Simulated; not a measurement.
# Br and O on Mg(0001), hcp start, 2x2 cell: work function, bands and core levels, part 2 of 4

Aim: how the adsorbate changes the work function, the valence spectrum and the core levels in Br and O on Mg(0001), hcp start, 2x2 cell.

DFT, PBE, plane-wave PAW, default files, scalar-relativistic.

So far, work function, upper face (eV): step 2 (the clean face) 3.76.

## Step 3: Relaxing the atoms

System of this step: Mg16BrO. The cell holds 18 atoms: 1 Br, 1 O and 16 Mg. Its edges and angles: a = 6.380 Å, b = 6.380 Å, c = 24.535 Å, α = 90.0°, β = 90.0°, γ = 60.0°. It derives from Mg. How the cell was made: adsorbate; added: Br; second: O; site: hcp; coverage 0.25 monolayer; cell: 2x2; on one face. Regions: ad, 2 atoms (1 Br and 1 O); L1, 4 atoms (4 Mg); L2, 4 atoms (4 Mg); L3, 4 atoms (4 Mg); rest, 4 atoms (4 Mg). Vacuum lies along c.

Levels and vacuum steps follow bond lengths, so the atoms are relaxed first. 8 atoms are held to stand for the bulk. A dipole correction cancels the field between unlike faces.

The input, input.yaml:

```yaml
crystal:
  lattice:
    - [6.38, 0.0, 0.0]
    - [3.19, 5.5252420761, 0.0]
    - [0.0, 0.0, 24.535]
  atoms:
    - { symbol: Br, position: [0.334826328, 0.333333333, 0.694314245] }
    - { symbol: O, position: [0.83468042, 0.833333333, 0.669859385] }
    - { symbol: Mg, position: [0.0, 0.0, 0.622987569] }
    - { symbol: Mg, position: [0.5, 0.0, 0.622987569] }
    - { symbol: Mg, position: [0.0, 0.5, 0.622987569] }
    - { symbol: Mg, position: [0.5, 0.5, 0.622987569] }
    - { symbol: Mg, position: [0.833333333, 0.333333333, 0.517220298] }
    - { symbol: Mg, position: [0.333333333, 0.333333333, 0.517220298] }
    - { symbol: Mg, position: [0.833333333, 0.833333333, 0.517220298] }
    - { symbol: Mg, position: [0.333333333, 0.833333333, 0.517220298] }
    - { symbol: Mg, position: [0.0, 0.0, 0.411453026] }
    - { symbol: Mg, position: [0.5, 0.0, 0.411453026] }
    - { symbol: Mg, position: [0.0, 0.5, 0.411453026] }
    - { symbol: Mg, position: [0.5, 0.5, 0.411453026] }
    - { symbol: Mg, position: [0.833333333, 0.333333333, 0.305685755] }
    - { symbol: Mg, position: [0.333333333, 0.333333333, 0.305685755] }
    - { symbol: Mg, position: [0.833333333, 0.833333333, 0.305685755] }
    - { symbol: Mg, position: [0.333333333, 0.833333333, 0.305685755] }
kpoints:
  mp_grid: { grid: [6, 6, 1] }
scf:
  occupations: { method: fermi_dirac, width: 0.05 }
  n_extra_bands: 14
hamiltonian:
  xc: pbe
  pseudopotentials: { kind: paw }
output:
  forces: true
  write_potential: true
  volumetric_format: []
efield:
  axis: 3
  dipole_correction: true
relax:
  f_tol: 0.03
  max_steps: 45
  constraints: [{ sites: [10, 11, 12, 13, 14, 15, 16, 17] }]
```

On the command line:

```
$ dft run input.yaml --threads 8 --pin off --max-ram 20480MiB --backend cpu --events-out ev --progress --plain --runs-dir out
```

Numbers of over 12 decimals in the logs are rounded to 6 here.

Output:

```text
[...]
Crystal: 18 atoms, lattice volume = 864.884 Å³
Basis set: ecut = 420 eV, 16929 PW (Γ), exchange–correlation on 90×90×360 points (8 copies of the dense FFT grid, shifted against one another)
Bands: 101, of which v1, the nominal top of the filled ones, is band 87 counted from 1 (86 counted from 0)
Symmetry: 1 space group operations
[...]
k-points: 20 of 36 (time reversal used)
[...]
SCF iter   1: F=—  HF=-34131.680927 eV  |F-HF|=—  |Δ(HF+E_count)|=         —  Δρ=1.58e-3  dr2=5.08e-1  ethr=1.77e-3  p=-0.215 e·Å  D=-4.49e-2 V/Å  ΔV_dip=1.10 eV  dr2_dipole=2.64e-1  V_vac-E_F(+/−)=4.86/3.76 eV  ⟨swp⟩=13.5  Hψ=10915  notcnv=0  defer=18
[...]
SCF iter   6: F=-34131.660164 eV  HF=-34131.660164 eV  |F-HF|=3.72e-7  |Δ(HF+E_count)|=   8.32e-7  Δρ=9.20e-6  dr2=8.33e-7  ethr=2.88e-9  p=-0.183 e·Å  D=-3.83e-2 V/Å  ΔV_dip=0.94 eV  dr2_dipole=3.43e-9  V_vac-E_F(+/−)=4.69/3.75 eV  ⟨swp⟩=9.9  Hψ=14757  notcnv=0
SCF 1 converged in 6 iterations: F = -34131.660164 eV  dr2 = 8.33e-7
[...]
relax step   1: F+E_penalty+E_count = -34131.66016411 eV  Δ(F+E_penalty+E_count) = +0.000e0 eV  max|allowed force component| = 3.010e0 eV/Å  Δτ_max = 0.0000 Å  (6 SCF iters, dr2 threshold 2.25e-5 eV, accepted)
[...]
SCF iter   5: F=-34132.427245 eV  HF=-34132.427245 eV  |F-HF|=8.70e-7  |Δ(HF+E_count)|=   1.19e-5  Δρ=3.53e-5  dr2=1.54e-5  ethr=5.78e-8  p=-0.151 e·Å  D=-3.15e-2 V/Å  ΔV_dip=0.77 eV  dr2_dipole=5.13e-7  V_vac-E_F(+/−)=4.53/3.75 eV  ⟨swp⟩=11.1  Hψ=16541  notcnv=0
SCF 2 converged in 5 iterations: F = -34132.427245 eV  dr2 = 1.54e-5
relax step   2: F+E_penalty+E_count = -34132.42724542 eV  Δ(F+E_penalty+E_count) = -7.671e-1 eV  max|allowed force component| = 1.942e0 eV/Å  Δτ_max = 0.1948 Å  (5 SCF iters, dr2 threshold 1.00e-4 eV, accepted)
[...]
SCF iter   6: F=-34132.766413 eV  HF=-34132.766413 eV  |F-HF|=1.63e-8  |Δ(HF+E_count)|=   8.66e-6  Δρ=1.38e-5  dr2=2.35e-6  ethr=5.78e-8  p=-0.071 e·Å  D=-1.49e-2 V/Å  ΔV_dip=0.37 eV  dr2_dipole=7.38e-8  V_vac-E_F(+/−)=4.12/3.76 eV  ⟨swp⟩=11.0  Hψ=15422  notcnv=0
SCF 3 converged in 6 iterations: F = -34132.766413 eV  dr2 = 2.35e-6
[...]
relax step   3: F+E_penalty+E_count = -34132.76641274 eV  Δ(F+E_penalty+E_count) = -3.392e-1 eV  max|allowed force component| = 6.409e-1 eV/Å  Δτ_max = 0.2000 Å  (6 SCF iters, dr2 threshold 1.00e-4 eV, accepted)
[... from here on, the SCF cycles and remarks between the steps are left out ...]
relax step   4: F+E_penalty+E_count = -34132.87761595 eV  Δ(F+E_penalty+E_count) = -1.112e-1 eV  max|allowed force component| = 2.474e-1 eV/Å  Δτ_max = 0.1931 Å  (5 SCF iters, dr2 threshold 4.47e-5 eV, accepted)
relax step   5: F+E_penalty+E_count = -34132.91862444 eV  Δ(F+E_penalty+E_count) = -4.101e-2 eV  max|allowed force component| = 1.592e-1 eV/Å  Δτ_max = 0.2000 Å  (7 SCF iters, dr2 threshold 6.67e-6 eV, accepted)
relax step   6: F+E_penalty+E_count = -34132.97313295 eV  Δ(F+E_penalty+E_count) = -5.451e-2 eV  max|allowed force component| = 2.548e-1 eV/Å  Δτ_max = 0.1917 Å  (6 SCF iters, dr2 threshold 3.78e-6 eV, accepted)
relax step   7: F+E_penalty+E_count = -34133.05112281 eV  Δ(F+E_penalty+E_count) = -7.799e-2 eV  max|allowed force component| = 3.140e-1 eV/Å  Δτ_max = 0.1951 Å  (6 SCF iters, dr2 threshold 2.69e-5 eV, accepted)
relax step   8: F+E_penalty+E_count = -34133.12259401 eV  Δ(F+E_penalty+E_count) = -7.147e-2 eV  max|allowed force component| = 1.193e-1 eV/Å  Δτ_max = 0.1937 Å  (5 SCF iters, dr2 threshold 9.86e-5 eV, accepted)
relax step   9: F+E_penalty+E_count = -34133.12474720 eV  Δ(F+E_penalty+E_count) = -2.153e-3 eV  max|allowed force component| = 1.149e-1 eV/Å  Δτ_max = 0.0505 Å  (5 SCF iters, dr2 threshold 2.06e-6 eV, accepted)
relax step  10: F+E_penalty+E_count = -34133.12663811 eV  Δ(F+E_penalty+E_count) = -1.891e-3 eV  max|allowed force component| = 3.074e-2 eV/Å  Δτ_max = 0.0162 Å  (5 SCF iters, dr2 threshold 1.91e-6 eV, accepted)
SCF iter   1: F=—  HF=-34133.127070 eV  |F-HF|=—  |Δ(HF+E_count)|=         —  Δρ=1.82e-4  dr2=5.08e-4  ethr=5.71e-6  p=-0.024 e·Å  D=-4.99e-3 V/Å  ΔV_dip=0.12 eV  dr2_dipole=5.60e-5  V_vac-E_F(+/−)=3.87/3.75 eV  ⟨swp⟩=2.5  Hψ=3188  notcnv=0  defer=64
[...]
SCF iter   5: F=-34133.126799 eV  HF=-34133.126799 eV  |F-HF|=1.49e-8  |Δ(HF+E_count)|=   2.12e-8  Δρ=1.95e-6  dr2=6.61e-8  ethr=5.78e-11  p=-0.026 e·Å  D=-5.38e-3 V/Å  ΔV_dip=0.13 eV  dr2_dipole=7.73e-10  V_vac-E_F(+/−)=3.88/3.75 eV  ⟨swp⟩=11.0  Hψ=13002  notcnv=0
SCF 11 converged in 5 iterations: F = -34133.126799 eV  dr2 = 6.61e-8
relax step  11: F+E_penalty+E_count = -34133.12679854 eV  Δ(F+E_penalty+E_count) = -1.604e-4 eV  max|allowed force component| = 8.488e-3 eV/Å  Δτ_max = 0.0088 Å  (5 SCF iters, accepted)
NSCF: frozen V_eff on 20 k-points
[...]
SCF converged after 5 iterations
Free energy (F): -34133.126799 eV
[...]
Internal energy: -34133.042037 eV  (E = F + TS)
E sigma→0 (E₀):  -34133.084418 eV
Entropy (-TS):   -0.084762 eV (-4.709 meV/atom)
Fermi energy:    0.648746 eV
Dipole field:    D = -0.005394 V/Å  (p = -0.025783 e·Å, saw-weighted, corrected)
Work function:   Φ+ = 3.8822 eV   Φ− = 3.7498 eV
[...]
--- Forces (eV/Å), atoms counted from 1 ---
  atom   1  Br    -0.00287765    -0.00168365    -0.00115357
  atom   2  O     -0.00370750    -0.00207287    -0.00179249
  atom   3  Mg     0.00848798     0.00469584     0.00176061
  atom   4  Mg     0.00186799     0.00440591    -0.00064609
  atom   5  Mg     0.00502382    -0.00036346    -0.00067813
  atom   6  Mg    -0.00407810    -0.00220738    -0.00016668
  atom   7  Mg    -0.00064905    -0.00191984     0.00005738
  atom   8  Mg     0.00051306     0.00031487    -0.00000039
  atom   9  Mg    -0.00236490    -0.00141187    -0.00047997
  atom  10  Mg    -0.00201400     0.00037726     0.00011995
  atom  11  Mg    -0.08943048    -0.05163713     0.04796616
  atom  12  Mg     0.09466679    -0.00110393     0.08503805
  atom  13  Mg     0.04637708     0.08252441     0.08504639
  atom  14  Mg    -0.04920614    -0.02841058    -0.05489370
  atom  15  Mg    -0.00706066     0.00606947    -0.04580467
  atom  16  Mg     0.00434512     0.00250853    -0.03380257
  atom  17  Mg    -0.00152236    -0.00087975    -0.03476450
  atom  18  Mg     0.00172602    -0.00915102    -0.04580490
  max |Σ_I F_I| component: 9.70e-5 eV/Å
--- Band table (eV; the first three rows and the last of 20) ---
  k-point 0: bands = [... 83 lower, -0.4338, -0.2822, -0.1202, -0.0677, 0.3019, 0.7009, 0.9384, 0.9771, ... 10 higher]
  k-point 1: bands = [... 83 lower, -0.1754, -0.1409, 0.0450, 0.4081, 0.6358, 0.9171, 1.2251, 1.3226, ... 10 higher]
  k-point 2: bands = [... 83 lower, -0.0067, 0.3638, 0.6058, 0.6855, 1.0379, 1.3410, 1.7624, 1.9403, ... 10 higher]
  k-point 19: bands = [... 83 lower, -0.0428, 0.0743, 0.4936, 0.9470, 1.3540, 1.6527, 2.2013, 2.2832, ... 10 higher]
--- Relaxed structure (11 steps of the walk, 11 accepted, 0 SCFs on fresh bases) ---
  F+E_penalty+E_count = -34133.12679854 eV   max|allowed force component| = 8.488e-3 eV/Å
  atoms:
    - { symbol: Br, position: [0.348299, 0.348303, 0.704471] }
    - { symbol: O, position: [0.835332, 0.835317, 0.613296] }
    - { symbol: Mg, position: [0.010501, 0.010509, 0.620912] }
    - { symbol: Mg, position: [0.486850, -0.00384252, 0.625862] }
    - { symbol: Mg, position: [-0.00385048, 0.486838, 0.625864] }
    - { symbol: Mg, position: [0.505161, 0.505157, 0.618470] }
    - { symbol: Mg, position: [0.833581, 0.333794, 0.514313] }
    - { symbol: Mg, position: [0.332350, 0.332345, 0.516907] }
    - { symbol: Mg, position: [0.833751, 0.833745, 0.526657] }
    - { symbol: Mg, position: [0.333797, 0.833581, 0.514313] }
    - { symbol: Mg, position: [0.0, 0.0, 0.411453] }
    - { symbol: Mg, position: [0.5, 0.0, 0.411453] }
    - { symbol: Mg, position: [2.7755575615628914e-17, 0.500000, 0.411453] }
    - { symbol: Mg, position: [0.500000, 0.500000, 0.411453] }
    - { symbol: Mg, position: [0.833333, 0.333333, 0.305685755] }
    - { symbol: Mg, position: [0.333333, 0.333333, 0.305685755] }
    - { symbol: Mg, position: [0.833333, 0.833333333, 0.305685755] }
    - { symbol: Mg, position: [0.333333, 0.833333333, 0.305685755] }
```

Run time: 3.6 min. Hardware: 8 threads of Arm Neoverse V1, shared host; peak memory 3.7 GiB; 29 min of CPU time.

This run has no spin polarisation although its electron count is odd.

Step by step:

```
step  energy less that of the first step (eV)  largest force component (eV/Å)
   1                                   0.0000                          3.0102
   2                                  -0.7671                          1.9423
   3                                  -1.1062                          0.6409
   4                                  -1.2175                          0.2474
   5                                  -1.2585                          0.1592
   6                                  -1.3130                          0.2548
   7                                  -1.3910                          0.3140
   8                                  -1.4624                          0.1193
   9                                  -1.4646                          0.1149
  10                                  -1.4665                          0.0307
  11                                  -1.4666                          0.0085
```

The atoms that moved most (Å):

```
atom      dx      dy      dz  length
  O2   0.010   0.011  -1.388   1.388
 Br1   0.134   0.083   0.249   0.295
 Mg9   0.004   0.002   0.232   0.232
 Mg3   0.101   0.058  -0.051   0.127
 Mg6   0.049   0.028  -0.111   0.125
 Mg5  -0.067  -0.073   0.071   0.121
 Mg4  -0.096  -0.021   0.071   0.121
Mg10   0.004   0.001  -0.071   0.071
```

Numbers from this step:

```
free energy               : -34133.1268 eV
energy at zero smearing   : -34133.0844 eV
smearing term TS          : 0.08476 eV
Fermi energy              : 0.6487 eV
symmetry operations       : 1
work function, upper face : 3.882 eV
work function, lower face : 3.750 eV
```

The relaxation ends 81 meV an atom lower, with a largest force component of 0.0085 eV/Å on the free atoms. Between step 2 and this run (18 atoms) the value for the work function, upper face moves from 3.76 eV to 3.88 eV (+3 %).

## Step 4: Layer-resolved bands, DOS and potential

This is the main run. States are solved along the surface zone's path and weighed by where they lie along the normal, since photoemission sees the top layers. The cell holds 4 small cells, so the bands are unfolded.

The input, input.yaml:

```yaml
crystal:
  lattice:
    - [6.38, 0.0, 0.0]
    - [3.19, 5.5252420761, 0.0]
    - [0.0, 0.0, 24.535]
  atoms:
    - { symbol: Br, position: [0.3482989671, 0.3483027091, 0.7044709079] }
    - { symbol: O, position: [0.8353317153, 0.8353171452, 0.6132962848] }
    - { symbol: Mg, position: [0.0105012984, 0.010509463, 0.6209122569] }
    - { symbol: Mg, position: [0.4868496211, -0.0038425249, 0.6258615321] }
    - { symbol: Mg, position: [-0.003850479, 0.4868379643, 0.6258638617] }
    - { symbol: Mg, position: [0.505160505, 0.5051570692, 0.6184700904] }
    - { symbol: Mg, position: [0.8335806075, 0.3337937395, 0.5143128048] }
    - { symbol: Mg, position: [0.3323495207, 0.3323452408, 0.5169066361] }
    - { symbol: Mg, position: [0.8337507281, 0.8337450527, 0.5266567348] }
    - { symbol: Mg, position: [0.3337968352, 0.8335809283, 0.5143126785] }
    - { symbol: Mg, position: [0.0, 0.0, 0.411453026] }
    - { symbol: Mg, position: [0.5, 0.0, 0.411453026] }
    - { symbol: Mg, position: [0.0, 0.5, 0.411453026] }
    - { symbol: Mg, position: [0.5, 0.5, 0.411453026] }
    - { symbol: Mg, position: [0.833333333, 0.333333333, 0.305685755] }
    - { symbol: Mg, position: [0.333333333, 0.333333333, 0.305685755] }
    - { symbol: Mg, position: [0.833333333, 0.833333333, 0.305685755] }
    - { symbol: Mg, position: [0.333333333, 0.833333333, 0.305685755] }
kpoints:
  mp_grid: { grid: [6, 6, 1] }
scf:
  occupations: { method: fermi_dirac, width: 0.05 }
  n_extra_bands: 24
hamiltonian:
  xc: pbe
  pseudopotentials: { kind: paw }
output:
  forces: true
  write_potential: true
  volumetric_format: []
  dos:
    projected:
      site_lists:
        adsorbate: [0, 1]
        layer_1: [2, 3, 4, 5]
        layer_2: [6, 7, 8, 9]
        layer_3: [10, 11, 12, 13]
        other_layers: [14, 15, 16, 17]
    de: 0.05
    e_range: [-30, 12]
    method: { smearing: { sigma: 0.15, scheme: gaussian } }
  eigenstates:
    kpoints:
      - [0.33333333, -0.33333333, 0.0]
      - [0.25, -0.375, 0.0]
      - [0.16666667, -0.41666667, 0.0]
      - [0.08333333, -0.45833333, 0.0]
      - [0.0, 0.5, 0.0]
      - [-0.08333333, 0.45833333, 0.0]
      # [... 29 more points ...]
      - [0.25, 0.5, 0.0]
      - [0.29166667, -0.41666667, 0.0]
    e_range: [-8.0, 4.0]
    unfold:
      supercell_matrix: [[2, 0, 0], [0, 2, 0], [0, 0, 1]]
      layers:
        axis: 3
        edges: [0.142653, 0.429388, 0.429488, 0.572462, 0.572562, 0.867502]
efield:
  axis: 3
  dipole_correction: true
```

Output:

```text
Warning: the atoms were moved onto the symmetric positions of the space group found under crystal.symmetry.tolerance 1.0e-5 (fractional; no operation is sought that the atoms, as they stand in a round, miss by more than twice it, and no atom is moved by as much as it), and the run uses the moved positions. Before a round's move an operation carried an atom to 1.23e-4 Å from where it should land, the largest such dist [...]
[...]
Crystal: 18 atoms, lattice volume = 864.884 Å³
Basis set: ecut = 420 eV, 16929 PW (Γ), exchange–correlation on 90×90×360 points (8 copies of the dense FFT grid, shifted against one another)
Bands: 111, of which v1, the nominal top of the filled ones, is band 87 counted from 1 (86 counted from 0)
Symmetry: 2 space group operations
[...]
k-points: 13 of 36 (time reversal used)
[...]
SCF iter   1: F=—  HF=-34133.136695 eV  |F-HF|=—  |Δ(HF+E_count)|=         —  Δρ=1.36e-3  dr2=2.08e-1  ethr=1.77e-3  p=-0.025 e·Å  D=-5.24e-3 V/Å  ΔV_dip=0.13 eV  dr2_dipole=7.59e-2  V_vac-E_F(+/−)=3.95/3.82 eV  ⟨swp⟩=12.0  Hψ=7681  notcnv=0  defer=98
[...]
SCF iter   8: F=-34133.126798 eV  HF=-34133.126798 eV  |F-HF|=2.26e-9  |Δ(HF+E_count)|=   4.54e-8  Δρ=8.17e-7  dr2=1.23e-8  ethr=5.78e-11  p=-0.026 e·Å  D=-5.38e-3 V/Å  ΔV_dip=0.13 eV  dr2_dipole=1.67e-10  V_vac-E_F(+/−)=3.88/3.75 eV  ⟨swp⟩=24.5  Hψ=10915  notcnv=0
SCF 1 converged in 8 iterations: F = -34133.126798 eV  dr2 = 1.23e-8
[...]
efield: sawtooth ramp at fractional position 0.9551 (kept from the solve that this one continues, or follows in the run), width 0.1000; the density the first Hamiltonian is built on has a dipole p = -0.026 e·Å; the dipole correction subtracts the counter field D = -5.38e-3 V/Å, which shifts the + side's vacuum level by +0.13 eV against the − side's; the planar-averaged density in the ramp window peaks in size at 8.2e-6 e/Å³
[...]
SCF converged after 8 iterations
Free energy (F): -34133.126798 eV
[...]
Internal energy: -34133.042036 eV  (E = F + TS)
E sigma→0 (E₀):  -34133.084417 eV
Entropy (-TS):   -0.084762 eV (-4.709 meV/atom)
Fermi energy:    0.648042 eV
Dipole field:    D = -0.005375 V/Å  (p = -0.025692 e·Å, saw-weighted, corrected)
Work function:   Φ+ = 3.8821 eV   Φ− = 3.7501 eV
[...]
--- Forces (eV/Å), atoms counted from 1 ---
  atom   1  Br    -0.00287293    -0.00165869    -0.00124254
  atom   2  O     -0.00383483    -0.00221404    -0.00176515
  atom   3  Mg     0.00842684     0.00486524     0.00179283
  atom   4  Mg     0.00204629     0.00447837    -0.00065640
  atom   5  Mg     0.00490152    -0.00046705    -0.00065640
  atom   6  Mg    -0.00402640    -0.00232464    -0.00014875
  atom   7  Mg    -0.00066522    -0.00190830     0.00009358
  atom   8  Mg     0.00052074     0.00030065     0.00003158
  atom   9  Mg    -0.00239930    -0.00138524    -0.00048032
  atom  10  Mg    -0.00198525     0.00037806     0.00009358
  atom  11  Mg    -0.08943060    -0.05163278     0.04796645
  atom  12  Mg     0.09465967    -0.00109807     0.08503348
  atom  13  Mg     0.04637888     0.08252671     0.08503348
  atom  14  Mg    -0.04920894    -0.02841080    -0.05490383
  atom  15  Mg    -0.00706144     0.00606851    -0.04581003
  atom  16  Mg     0.00434568     0.00250898    -0.03380756
  atom  17  Mg    -0.00152135    -0.00087835    -0.03477588
  atom  18  Mg     0.00172476    -0.00914964    -0.04581003
  max |Σ_I F_I| component: 1.19e-5 eV/Å
--- Band table (eV; the first three rows and the last of 13) ---
  k-point 0: bands = [... 83 lower, -0.4345, -0.2829, -0.1209, -0.0684, 0.3012, 0.7002, 0.9377, 0.9764, ... 20 higher]
  k-point 1: bands = [... 83 lower, -0.1761, -0.1416, 0.0443, 0.4074, 0.6351, 0.9164, 1.2244, 1.3219, ... 20 higher]
  k-point 2: bands = [... 83 lower, -0.0074, 0.3631, 0.6051, 0.6848, 1.0372, 1.3403, 1.7617, 1.9396, ... 20 higher]
  k-point 12: bands = [... 83 lower, -0.0435, 0.0736, 0.4929, 0.9463, 1.3533, 1.6520, 2.2006, 2.2825, ... 20 higher]
```

The job ended after 1.9 min (8 threads; peak memory 5.1 GiB; 15 min of CPU time).

In the SCF lines HF is the Harris–Foulkes energy and dr2 the Hartree energy of the density residual, in eV; the loop may stop once dr2 is under the threshold and the program's other checks hold. Hψ counts applications of the Hamiltonian.

This step gave:

| Property | Result |
| --- | --- |
| Fermi energy | 0.6480 eV |
| symmetry operations | 2 |
| share of occupied states in no projected shell | 0.173 of the occupied states in the window |
| DOS at the Fermi level | 9.694 states/eV/cell |

A(k,E), total over k along the path and E. Zero: Fermi level.

Values in eV⁻¹, 12 rows by 16 columns, each cell a mean:
```
1.54 1.69 1.96 0.86 0.79 1.03 1.32 1.24 1.00 0.92 1.33 1.00 1.21 1.05 1.76 1.63
1.96 2.10 1.66 0.70 0.67 0.54 0.64 0.59 0.60 0.68 1.07 1.17 1.25 1.22 1.42 1.97
1.55 1.84 0.69 0.39 0.44 0.68 0.71 0.69 0.50 0.37 1.06 1.41 1.06 1.14 1.61 1.42
2.55 1.23 0.64 0.61 0.51 0.36 0.34 0.38 0.47 0.61 0.51 1.15 1.23 1.21 1.22 2.33
1.65 0.75 0.63 0.58 0.49 0.62 0.67 0.63 0.50 0.42 0.68 1.04 1.31 1.47 1.86 2.12
0.51 0.97 0.59 0.60 0.71 0.49 0.30 0.34 0.63 0.67 0.51 0.83 1.97 2.01 1.33 0.37
0.29 0.86 0.85 0.59 0.44 0.51 0.70 0.67 0.39 0.55 0.67 0.90 0.55 0.32 0.23 0.26
0.26 0.34 0.94 0.80 0.67 0.67 0.56 0.60 0.72 0.67 0.90 0.77 0.22 0.22 0.24 0.26
0.81 0.78 1.04 1.38 1.13 0.94 0.94 0.94 1.03 1.26 1.36 0.76 0.71 0.70 0.73 0.79
0.42 0.52 0.64 0.99 1.39 1.37 1.35 1.35 1.35 1.30 0.79 0.69 0.69 0.66 0.57 0.44
0.14 0.13 0.16 0.30 0.68 1.05 1.12 1.11 0.94 0.46 0.23 0.13 0.10 0.10 0.11 0.14
0.02 0.02 0.03 0.04 0.06 0.11 0.17 0.15 0.08 0.05 0.03 0.03 0.03 0.02 0.02 0.02
```
Columns: k along the path (Å⁻¹) from 0 to 3.11; rows upwards: E (eV) from -7.7 to 3.7.

A(k,E), top over k along the path and E. Zero: Fermi level.

Ten even steps from '0' (0.01 eV⁻¹) to '9' (0.89 eV⁻¹), each cell a mean:
```
446643334345665455543334333555
575443332255555432332344444555
654443334322332122332343444446
543222322323113432124324333356
333321111233443211123332233553
433222211112211111122322333223
222221121111111111112223222222
221212112221221121112221112322
221111111122222110111232332122
123232122101111112211224333211
111111112211001221112122211221
211111110122222110121111111012
122222222100000012211100001111
111111112321011231122100011122
333333322234444322322344433333
998888776666666666777899998889
877777777765456778888654557888
345676445689998665556789986533
332224665444444444433221122233
000000001111111211111000000000
000000000000000000000000000000
000000000000000000000000000000
```
Columns: k along the path (Å⁻¹) from 0 to 3.11; rows upwards: E (eV) from -7.7 to 3.7.

[end of part 2 of 4]

[Logs are printed without paths, hosts, clocks, repeated set-up lines and the standing remarks that a program may print on its own settings, such as how far it seeks lower states.]

[Hosts, paths, dates, database ids (printed as entryN), source tags and the programs' standing remarks are cut or masked in the printed files.]

[Maps of the electrostatic potential energy from the program leave out the sawtooth potential of an applied field or a dipole correction, so their vacuum need not be flat; work functions include it.]
